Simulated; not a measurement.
**Simulated STM of Co monolayer on Be(0001), started ferromagnetic**

What would an STM show on Co monolayer on Be(0001), started ferromagnetic at several biases?

Method: plane-wave DFT, PBE, built-in PAW, in the first sound run; inputs show where later runs differ.

Report form: the programs' logs are mostly left out.

**1. Set-up**

The cell holds 10 atoms: 8 Be and 2 Co. Cell: a = 4.580 Å, b = 2.290 Å, c = 24.177 Å, α = 90.0°, β = 90.0°, γ = 60.0°. Vacuum lies along c.

As a file:

```cif
data_structure
_symmetry_space_group_name_H-M 'P 1'
_symmetry_Int_Tables_number 1
_cell_length_a 4.5800
_cell_length_b 2.2900
_cell_length_c 24.1769
_cell_angle_alpha 90.000
_cell_angle_beta 90.000
_cell_angle_gamma 60.000
_cell_volume 219.60
loop_
_atom_site_label
_atom_site_type_symbol
_atom_site_fract_x
_atom_site_fract_y
_atom_site_fract_z
_atom_site_occupancy
Be1 Be 0.00000 0.00000 0.35158 1
Be2 Be 0.50000 0.00000 0.35158 1
Be3 Be 0.33333 0.66667 0.42579 1
Be4 Be 0.83333 0.66667 0.42579 1
Be5 Be 0.00000 0.00000 0.50000 1
Be6 Be 0.50000 0.00000 0.50000 1
Be7 Be 0.33333 0.66667 0.57421 1
Be8 Be 0.83333 0.66667 0.57421 1
Co9 Co 0.00000 0.00000 0.64842 1
Co10 Co 0.50000 0.00000 0.64842 1
```

**2. Relaxing the slab**

The structure is relaxed first, because levels and dipoles at a surface follow the positions of the outer atoms.

File input.yaml:

```yaml
crystal:
  lattice:
    - [4.58, 0.0, 0.0]
    - [1.145, 1.9831981747, 0.0]
    - [0.0, 0.0, 24.17686]
  atoms:
    - { symbol: Be, position: [0.0, 0.0, 0.3515758457] }
    - { symbol: Be, position: [0.5, 0.0, 0.3515758457] }
    - { symbol: Be, position: [0.33333333, 0.66666667, 0.4257879228] }
    - { symbol: Be, position: [0.83333333, 0.66666667, 0.4257879228] }
    - { symbol: Be, position: [0.0, 0.0, 0.5] }
    - { symbol: Be, position: [0.5, 0.0, 0.5] }
    - { symbol: Be, position: [0.33333333, 0.66666667, 0.5742120772] }
    - { symbol: Be, position: [0.83333333, 0.66666667, 0.5742120772] }
    - { symbol: Co, position: [0.0, 0.0, 0.6484241543], spin: 3.0 }
    - { symbol: Co, position: [0.5, 0.0, 0.6484241543], spin: 3.0 }
magnetization:
  spin_polarized: true
kpoints:
  mp_grid: { grid: [7, 14, 1] }
hamiltonian:
  xc: pbe
scf:
  occupations: { method: fermi_dirac, width: 0.1 }
  convergence: { dr2_threshold: 1.0e-08 }
efield:
  axis: 3
  dipole_correction: true
  ramp_position: 0.97
  ramp_width: 0.06
relax:
  f_tol: 0.015
  max_steps: 90
  constraints: [{ sites: [0, 1, 2, 3] }]
output:
  write_potential: true
  write_density: true
  volumetric_format: npy
```

The run is started by

```sh
dft run input.yaml --threads 4 --pin off --max-ram 6144MiB --backend cpu --events-out ev --progress --plain --runs-dir out
```

Run time: 57 s. Hardware: 4 threads of Arm Neoverse V2, shared host; peak memory 0.79 GiB; 3.6 min of CPU time.

Step by step:

```
step  energy less that of the first step (eV)  largest force component (eV/Å)
   1                                   0.0000                          0.1958
   2                                  -0.0082                          0.1170
   3                                  -0.0110                          0.0360
   4                                  -0.0112                          0.0015
```

Forces are held to the 4 operations that the run works with; a distortion that breaks them can't arise in this run.

The atoms that moved most (Å):

```csv
atom,dx,dy,dz,length
Co10,0.000,0.000,0.073,0.073
Co9,0.000,0.000,0.073,0.073
Be7,0.000,0.000,0.036,0.036
Be8,0.000,0.000,0.036,0.036
Be5,0.000,0.000,0.010,0.010
Be6,0.000,0.000,0.010,0.010
```

The relaxed structure:

```cif
data_structure
_symmetry_space_group_name_H-M 'P 1'
_symmetry_Int_Tables_number 1
_cell_length_a 4.5800
_cell_length_b 2.2900
_cell_length_c 24.1769
_cell_angle_alpha 90.000
_cell_angle_beta 90.000
_cell_angle_gamma 60.000
_cell_volume 219.60
loop_
_atom_site_label
_atom_site_type_symbol
_atom_site_fract_x
_atom_site_fract_y
_atom_site_fract_z
_atom_site_occupancy
Be1 Be 0.00000 0.00000 0.35158 1
Be2 Be 0.50000 0.00000 0.35158 1
Be3 Be 0.33333 0.66667 0.42579 1
Be4 Be 0.83333 0.66667 0.42579 1
Be5 Be 0.00000 0.00000 0.50042 1
Be6 Be 0.50000 0.00000 0.50042 1
Be7 Be 0.33333 0.66667 0.57571 1
Be8 Be 0.83333 0.66667 0.57571 1
Co9 Co 0.00000 0.00000 0.65143 1
Co10 Co 0.50000 0.00000 0.65143 1
```

This step gave:

```
energy at zero smearing        : -10991.9612 eV
total moment                   : 2.241 μB
work function, upper face      : 5.141 eV
work function, lower face      : 5.232 eV
dipole along the normal        : 0.004589 e·Å
step between the vacuum levels : -0.09139 eV
```

Site moment by atom:

```
atom  site moment (μB)
 Be1              0.00
 Be2              0.00
 Be3              0.00
 Be4              0.00
 Be5              0.01
 Be6              0.01
 Be7             -0.01
 Be8             -0.01
 Co9              1.14
Co10              1.14
```

The relaxation took 4 steps and lowered the energy by 0.011 eV; the largest force on the free atoms ends at 0.0015 eV/Å.

The work function of the upper face is 5.14 eV.

**3. Images and spectra**

This step: plane-wave DFT, PBE, built-in PAW; Tersoff-Hamann images.

In the Tersoff-Hamann model the current follows the density of the states between the Fermi level and the bias, at the tip's place. That density is a faint tail, so the mesh is dense, empty bands are added and converged tightly, and narrow windows give the spectrum.

File input.yaml:

```yaml
crystal:
  lattice:
    - [4.58, 0.0, 0.0]
    - [1.145, 1.9831981747, 0.0]
    - [0.0, 0.0, 24.17686]
  atoms:
    - { symbol: Be, position: [0.0, 0.0, 0.3515758457] }
    - { symbol: Be, position: [0.5, 0.0, 0.3515758457] }
    - { symbol: Be, position: [0.33333333, 0.66666667, 0.4257879228] }
    - { symbol: Be, position: [0.83333333, 0.66666667, 0.4257879228] }
    - { symbol: Be, position: [-4.4e-09, 4.4e-09, 0.5004178271] }
    - { symbol: Be, position: [0.4999999956, 4.4e-09, 0.5004178271] }
    - { symbol: Be, position: [0.3333333266, 0.6666666734, 0.5757110137] }
    - { symbol: Be, position: [0.8333333266, 0.6666666734, 0.5757110137] }
    - { symbol: Co, position: [-7.7e-09, 7.7e-09, 0.6514256416], spin: 3.0 }
    - { symbol: Co, position: [0.4999999923, 7.7e-09, 0.6514256416], spin: 3.0 }
magnetization:
  spin_polarized: true
kpoints:
  mp_grid: { grid: [18, 30, 1] }
hamiltonian:
  xc: pbe
scf:
  occupations: { method: fermi_dirac, width: 0.05 }
  convergence: { dr2_threshold: 1.0e-09 }
  n_extra_bands: 22
efield:
  axis: 3
  dipole_correction: true
  ramp_position: 0.97
  ramp_width: 0.06
output:
  band_densities:
    - { e_range: [-0.2, 0] }
    - { e_range: [-0.7, 0] }
    - { e_range: [-1.5, 0] }
    - { e_range: [0, 0.2] }
    - { e_range: [0, 0.7] }
    - { e_range: [0, 1.5] }
    - { e_range: [-2.0, -1.8] }
    - { e_range: [-1.8, -1.6] }
    - { e_range: [-1.6, -1.4] }
    - { e_range: [-1.4, -1.2] }
    - { e_range: [-1.2, -1.0] }
    - { e_range: [-1.0, -0.8] }
    - { e_range: [-0.8, -0.6] }
    - { e_range: [-0.6, -0.4] }
    - { e_range: [-0.4, -0.2] }
    - { e_range: [0.2, 0.4] }
    - { e_range: [0.4, 0.6] }
    - { e_range: [0.6, 0.8] }
    - { e_range: [0.8, 1.0] }
    - { e_range: [1.0, 1.2] }
    - { e_range: [1.2, 1.4] }
    - { e_range: [1.4, 1.6] }
    - { e_range: [1.6, 1.8] }
    - { e_range: [1.8, 2.0] }
  band_residual_tolerance: 0.0001
  dos: { projected: true, e_range: [-5, 4] }
  write_potential: true
  write_density: true
  volumetric_format: npy
```

Wall time 4 min (4 threads); peak memory 5.2 GiB; 16 min of CPU time.

Numbers from this step:

- energy at zero smearing: -10991.9348 eV
- total moment: 2.145 μB
- work function, upper face: 5.154 eV
- work function, lower face: 5.264 eV
- dipole along the normal: 0.005499 e·Å
- decay constant at -0.2 V: 1.184 Å⁻¹
- decay constant at -0.7 V: 1.196 Å⁻¹
- decay constant at -1.5 V: 1.276 Å⁻¹
- decay constant at +0.2 V: 1.169 Å⁻¹
- decay constant at +0.7 V: 1.180 Å⁻¹
- decay constant at +1.5 V: 1.117 Å⁻¹
- step between the vacuum levels: -0.1095 eV

Tip height over the top atom over a1 and a2. Constant current at the density 1.598e-05 e/Å^3, sample bias +0.2 V.

Values in Å, 16 rows by 16 columns:
```
3.507 3.507 3.504 3.501 3.499 3.500 3.502 3.505 3.507 3.507 3.504 3.501 3.499 3.500 3.502 3.505
3.506 3.506 3.505 3.502 3.500 3.500 3.502 3.504 3.506 3.506 3.505 3.502 3.500 3.500 3.502 3.504
3.504 3.505 3.504 3.503 3.501 3.501 3.502 3.503 3.504 3.505 3.504 3.503 3.501 3.501 3.502 3.503
3.503 3.503 3.503 3.502 3.502 3.501 3.501 3.502 3.503 3.503 3.503 3.502 3.502 3.501 3.501 3.502
3.501 3.501 3.501 3.501 3.501 3.501 3.501 3.501 3.501 3.501 3.501 3.501 3.501 3.501 3.501 3.501
3.499 3.498 3.498 3.499 3.501 3.501 3.501 3.500 3.499 3.498 3.498 3.499 3.501 3.501 3.501 3.500
3.498 3.496 3.496 3.497 3.499 3.501 3.501 3.500 3.498 3.496 3.496 3.497 3.499 3.501 3.501 3.500
3.497 3.494 3.493 3.495 3.498 3.500 3.501 3.500 3.497 3.494 3.493 3.495 3.498 3.500 3.501 3.500
3.497 3.494 3.492 3.493 3.496 3.500 3.501 3.501 3.497 3.494 3.492 3.493 3.496 3.500 3.501 3.501
3.498 3.494 3.491 3.492 3.495 3.499 3.502 3.502 3.498 3.494 3.491 3.492 3.495 3.499 3.502 3.502
3.500 3.496 3.492 3.491 3.494 3.498 3.502 3.503 3.500 3.496 3.492 3.491 3.494 3.498 3.502 3.503
3.502 3.498 3.493 3.491 3.494 3.498 3.502 3.504 3.502 3.498 3.493 3.491 3.494 3.498 3.502 3.504
3.504 3.500 3.495 3.493 3.494 3.498 3.503 3.505 3.504 3.500 3.495 3.493 3.494 3.498 3.503 3.505
3.506 3.503 3.498 3.495 3.495 3.498 3.503 3.506 3.506 3.503 3.498 3.495 3.495 3.498 3.503 3.506
3.507 3.505 3.500 3.497 3.496 3.498 3.503 3.506 3.507 3.505 3.500 3.497 3.496 3.498 3.503 3.506
3.507 3.506 3.503 3.499 3.498 3.499 3.503 3.506 3.507 3.506 3.503 3.499 3.498 3.499 3.503 3.506
```
Columns: a1 from 0 to 0.938; rows upwards: a2 from 0 to 0.938.

Tip height over the top atom over a1 and a2. Constant current at the density 6.923e-05 e/Å^3, sample bias +0.7 V.

Values in Å, 16 rows by 16 columns:
```
3.508 3.507 3.504 3.499 3.497 3.498 3.502 3.506 3.508 3.507 3.504 3.499 3.497 3.498 3.502 3.506
3.507 3.507 3.504 3.500 3.497 3.497 3.500 3.504 3.507 3.507 3.504 3.500 3.497 3.497 3.500 3.504
3.505 3.506 3.504 3.500 3.497 3.496 3.499 3.502 3.505 3.506 3.504 3.500 3.497 3.496 3.499 3.502
3.503 3.504 3.503 3.500 3.497 3.496 3.497 3.500 3.503 3.504 3.503 3.500 3.497 3.496 3.497 3.500
3.501 3.502 3.502 3.499 3.497 3.496 3.496 3.498 3.501 3.502 3.502 3.499 3.497 3.496 3.496 3.498
3.499 3.500 3.500 3.499 3.497 3.496 3.496 3.497 3.499 3.500 3.500 3.499 3.497 3.496 3.496 3.497
3.498 3.498 3.498 3.498 3.497 3.496 3.496 3.497 3.498 3.498 3.498 3.498 3.497 3.496 3.496 3.497
3.497 3.497 3.497 3.497 3.497 3.497 3.497 3.497 3.497 3.497 3.497 3.497 3.497 3.497 3.497 3.497
3.498 3.497 3.496 3.496 3.497 3.498 3.498 3.498 3.498 3.497 3.496 3.496 3.497 3.498 3.498 3.498
3.499 3.497 3.496 3.496 3.497 3.499 3.500 3.500 3.499 3.497 3.496 3.496 3.497 3.499 3.500 3.500
3.501 3.498 3.496 3.496 3.497 3.499 3.502 3.502 3.501 3.498 3.496 3.496 3.497 3.499 3.502 3.502
3.503 3.500 3.497 3.496 3.497 3.500 3.503 3.504 3.503 3.500 3.497 3.496 3.497 3.500 3.503 3.504
3.505 3.502 3.498 3.496 3.497 3.500 3.504 3.506 3.505 3.502 3.498 3.496 3.497 3.500 3.504 3.506
3.507 3.504 3.500 3.497 3.497 3.500 3.504 3.507 3.507 3.504 3.500 3.497 3.497 3.500 3.504 3.507
3.508 3.506 3.502 3.498 3.497 3.500 3.504 3.507 3.508 3.506 3.502 3.498 3.497 3.500 3.504 3.507
3.509 3.507 3.503 3.499 3.497 3.499 3.503 3.507 3.509 3.507 3.503 3.499 3.497 3.499 3.503 3.507
```
Columns: a1 from 0 to 0.938; rows upwards: a2 from 0 to 0.938.

Tip height over the top atom over a1 and a2. Constant current at the density 1.347e-05 e/Å^3, sample bias -0.2 V.

Ten even steps from '_' (3.492 Å) to '@' (3.506 Å):
```
@@@@##**++++##%%@@@@##**++++##%%
%%@@####**++####%%@@####**++####
########****############****####
########**##############**######
**++++++**####****++++++**####**
++====++++**##**++====++++**##**
++--::--++**##**++--::--++**##**
++::..::==++##**++::..::==++##**
++::__..::++##**++::__..::++##**
++::____::++####++::____::++####
**--..__..==####**--..__..==####
##++::__..==##%%##++::__..==##%%
%%**--....==##%%%%**--....==##%%
@@##++::::==##@@@@##++::::==##@@
@@%%**==--==##@@@@%%**==--==##@@
@@@@##++==++##%%@@@@##++==++##%%
```
Columns: a1 from 0 to 0.938; rows upwards: a2 from 0 to 0.938.

Density over a1 and a2. Constant height 3.5 Å over the top atom, sample bias -1.5 V, tip polarisation 0.4 along the up spin.

Ten even steps from '_' (1.20 × 1e-4 e/Å³) to '@' (1.22 × 1e-4 e/Å³):
```
@@@@%%**++++##@@@@@@%%**++++##@@
@@@@%%**++****%%@@@@%%**++****%%
%%%%%%********%%%%%%%%********%%
######********########********##
****++**************++**********
++====++++******++====++++******
==--::--++******==--::--++******
==::....--++****==::....--++****
==..__..--++****==..__..--++****
++::____..++****++::____..++****
**--____..==**##**--____..==**##
##==..__..==##%%##==..__..==##%%
%%**::....==##@@%%**::....==##@@
@@##==....==##@@@@##==....==##@@
@@%%++----==##@@@@%%++----==##@@
@@@@##++--++##@@@@@@##++--++##@@
```
Columns: a1 from 0 to 0.938; rows upwards: a2 from 0 to 0.938.

Local density of states 4 A over the top atom against energy, zero at the Fermi level; values in e/(Å³ eV):

```
energy (eV)  mean over the cell  over the first top atom  over the second top atom  over Co (atom 9)  over Be (atom 7)
      -1.90              1.2e-5                   1.2e-5                    1.2e-5            1.2e-5            1.2e-5
      -1.70              1.7e-5                   1.7e-5                    1.7e-5            1.7e-5            1.7e-5
      -1.50              3.9e-5                   3.9e-5                    3.9e-5            3.9e-5            3.9e-5
      -1.30              7.2e-5                   7.2e-5                    7.2e-5            7.2e-5            7.2e-5
      -1.10              6.0e-5                   6.0e-5                    6.0e-5            6.0e-5            6.0e-5
      -0.90              1.8e-6                   1.8e-6                    1.8e-6            1.8e-6            1.9e-6
      -0.70              3.9e-6                   3.9e-6                    3.9e-6            3.9e-6            4.0e-6
      -0.50              9.0e-6                   9.0e-6                    9.0e-6            9.0e-6            9.1e-6
      -0.30              1.5e-5                   1.6e-5                    1.6e-5            1.6e-5            1.5e-5
      -0.10              2.1e-5                   2.1e-5                    2.1e-5            2.1e-5            2.1e-5
       0.10              2.5e-5                   2.5e-5                    2.5e-5            2.5e-5            2.5e-5
       0.30              2.6e-5                   2.7e-5                    2.7e-5            2.7e-5            2.6e-5
       0.50              3.3e-5                   3.3e-5                    3.3e-5            3.3e-5            3.2e-5
       0.70              5.4e-5                   5.4e-5                    5.4e-5            5.4e-5            5.4e-5
       0.90              6.7e-5                   6.7e-5                    6.7e-5            6.7e-5            6.7e-5
       1.10              9.6e-5                   9.6e-5                    9.6e-5            9.6e-5            9.6e-5
       1.30              7.4e-5                   7.4e-5                    7.4e-5            7.4e-5            7.4e-5
       1.50              9.3e-5                   9.3e-5                    9.3e-5            9.3e-5            9.3e-5
       1.70              8.4e-5                   8.4e-5                    8.4e-5            8.4e-5            8.4e-5
       1.90              8.5e-5                   8.6e-5                    8.6e-5            8.6e-5            8.5e-5
```

Table of spin polarisation of the vacuum states at 4 A by energy, zero at the Fermi level:

```
energy (eV)  mean over the cell  over the first top atom  over the second top atom  over Co (atom 9)  over Be (atom 7)
      -1.90               0.614                    0.626                     0.626             0.626             0.608
      -1.70               0.488                    0.503                     0.503             0.503             0.482
      -1.50              -0.460                   -0.459                    -0.459            -0.459            -0.461
      -1.30              -0.745                   -0.745                    -0.745            -0.745            -0.745
      -1.10              -0.974                   -0.974                    -0.974            -0.974            -0.973
      -0.90              -0.144                   -0.142                    -0.142            -0.142            -0.125
      -0.70               0.487                    0.514                     0.514             0.514             0.488
      -0.50               0.783                    0.795                     0.795             0.795             0.767
      -0.30               0.848                    0.853                     0.853             0.853             0.840
      -0.10               0.884                    0.884                     0.884             0.884             0.873
       0.10               0.902                    0.897                     0.897             0.897             0.894
       0.30               0.907                    0.901                     0.901             0.901             0.910
       0.50               0.834                    0.815                     0.815             0.815             0.847
       0.70               0.569                    0.567                     0.567             0.567             0.573
       0.90              -0.148                   -0.148                    -0.148            -0.148            -0.147
       1.10              -0.162                   -0.163                    -0.163            -0.163            -0.162
       1.30              -0.304                   -0.305                    -0.305            -0.305            -0.304
       1.50              -0.120                   -0.120                    -0.120            -0.120            -0.120
       1.70              -0.475                   -0.475                    -0.475            -0.475            -0.475
       1.90             -0.0636                  -0.0628                   -0.0628           -0.0628           -0.0640
```

States from -0.2 to 0 eV. Table of planar mean of the window's density by height over the top atom:

| height over the top atom (Å) | planar mean of the window's density (e/Å³) |
| --- | --- |
| 1.50 | 0.00152 |
| 1.75 | 8.3e-4 |
| 2.00 | 4.5e-4 |
| 2.25 | 2.5e-4 |
| 2.50 | 1.4e-4 |
| 2.75 | 7.7e-5 |
| 3.00 | 4.3e-5 |
| 3.25 | 2.4e-5 |
| 3.50 | 1.3e-5 |
| 3.75 | 7.5e-6 |
| 4.00 | 4.1e-6 |
| 4.25 | 2.3e-6 |
| 4.50 | 1.3e-6 |
| 4.75 | 6.9e-7 |
| 5.00 | 3.8e-7 |
| 5.25 | 2.1e-7 |
| 5.50 | 1.1e-7 |
| 5.75 | 6.2e-8 |
| 6.00 | 3.4e-8 |
| 6.25 | 1.8e-8 |
| 6.50 | 1.0e-8 |
| 6.75 | 5.5e-9 |

Projected DOS per atom over height of the atomic layer and energy from the Fermi level. Layers: Be2 Be2 Be2 Be2 Co2 from below.

Values in states/eV, 22 rows by 5 columns, each cell a mean:
```
0.09 0.15 0.08 0.03 0.07
0.06 0.09 0.08 0.05 0.15
0.14 0.08 0.10 0.08 0.16
0.15 0.07 0.08 0.12 0.25
0.03 0.03 0.04 0.15 0.35
0.01 0.01 0.03 0.09 0.41
0.01 0.01 0.03 0.07 0.49
0.02 0.03 0.04 0.07 0.67
0.05 0.05 0.08 0.07 1.54
0.05 0.05 0.06 0.06 1.68
0.07 0.06 0.08 0.06 1.39
0.08 0.07 0.05 0.05 1.46
0.13 0.10 0.05 0.06 2.36
0.15 0.14 0.07 0.06 2.67
0.15 0.11 0.05 0.05 2.09
0.19 0.09 0.08 0.08 2.19
0.18 0.09 0.11 0.08 1.90
0.21 0.12 0.10 0.08 1.45
0.19 0.13 0.12 0.08 1.48
0.19 0.14 0.15 0.09 1.32
0.17 0.15 0.15 0.12 0.96
0.17 0.15 0.17 0.13 0.68
```
Columns: height of the atomic layer (Å) from 8.5 to 15.7; rows upwards: energy from the Fermi level (eV) from -4.97 to 3.92.

Site moment by atom:

```csv
atom,site moment (μB)
Be1,0.00
Be2,0.00
Be3,0.00
Be4,0.00
Be5,0.01
Be6,0.01
Be7,-0.01
Be8,-0.01
Co9,1.11
Co10,1.11
```

Spin density in the ca plane at fractional y = 0.000, with atoms of Be and Co within 0.2 Å of it.

Ten even steps from '0' (0.0 e/Å³) to '9' (3.0 e/Å³), each cell a mean:
```
00000000000000000000000154100000000000000000
00000000000000000000000000000000000000000000
00000000000000000000000000000000000000000000
00000000000000000000000000000000000000000000
00000000000000000000000021000000000000000000
00000000000000000000000198100000000000000000
00000000000000000000000154100000000000000000
00000000000000000000000000000000000000000000
00000000000000000000000000000000000000000000
00000000000000000000000000000000000000000000
00000000000000000000000011000000000000000000
00000000000000000000000298100000000000000000
```
Columns run along c (16.0 Å, from fractional 0.28 to 0.94 of the cell), rows up along a (4.6 Å). Atoms in or near the plane, at fractional coordinates: Be at (0.35, 0.00), Be at (0.35, 0.50), Be at (0.50, 0.00), Be at (0.50, 0.50), Co at (0.65, 0.00), Co at (0.65, 0.50).

Band density in the ca plane at fractional y = 0.000, with atoms of Be and Co within 0.2 Å of it.

Values in units of 1e-1 Å⁻³, 7 rows by 16 columns, each cell a mean:
```
0.0 0.1 0.0 0.1 0.0 0.0 0.1 0.0 1.0 1.5 0.0 0.0 0.0 0.0 0.0 0.0
0.0 0.1 0.0 0.0 0.0 0.0 0.0 0.0 0.1 0.1 0.0 0.0 0.0 0.0 0.0 0.0
0.0 0.1 0.0 0.1 0.0 0.0 0.1 0.0 0.6 0.8 0.0 0.0 0.0 0.0 0.0 0.0
0.0 0.1 0.1 0.1 0.0 0.0 0.1 0.0 2.2 3.4 0.0 0.0 0.0 0.0 0.0 0.0
0.0 0.1 0.0 0.0 0.0 0.0 0.1 0.0 0.2 0.3 0.0 0.0 0.0 0.0 0.0 0.0
0.0 0.1 0.0 0.0 0.0 0.0 0.0 0.0 0.1 0.2 0.0 0.0 0.0 0.0 0.0 0.0
0.0 0.1 0.0 0.1 0.0 0.0 0.1 0.0 1.8 2.8 0.0 0.0 0.0 0.0 0.0 0.0
```
Columns run along c (16.0 Å, from fractional 0.28 to 0.94 of the cell), rows up along a (4.6 Å). Atoms in or near the plane, at fractional coordinates: Be at (0.35, 0.00), Be at (0.35, 0.50), Be at (0.50, 0.00), Be at (0.50, 0.50), Co at (0.65, 0.00), Co at (0.65, 0.50).

(Continued in part 2 of 2.)

[Logs are printed without paths, hosts, clocks, repeated set-up lines and the standing remarks that a program may print on its own settings, such as how far it seeks lower states.]

[Hosts, paths, dates, database ids (printed as entryN), source tags and the programs' standing remarks are cut or masked in the printed files.]
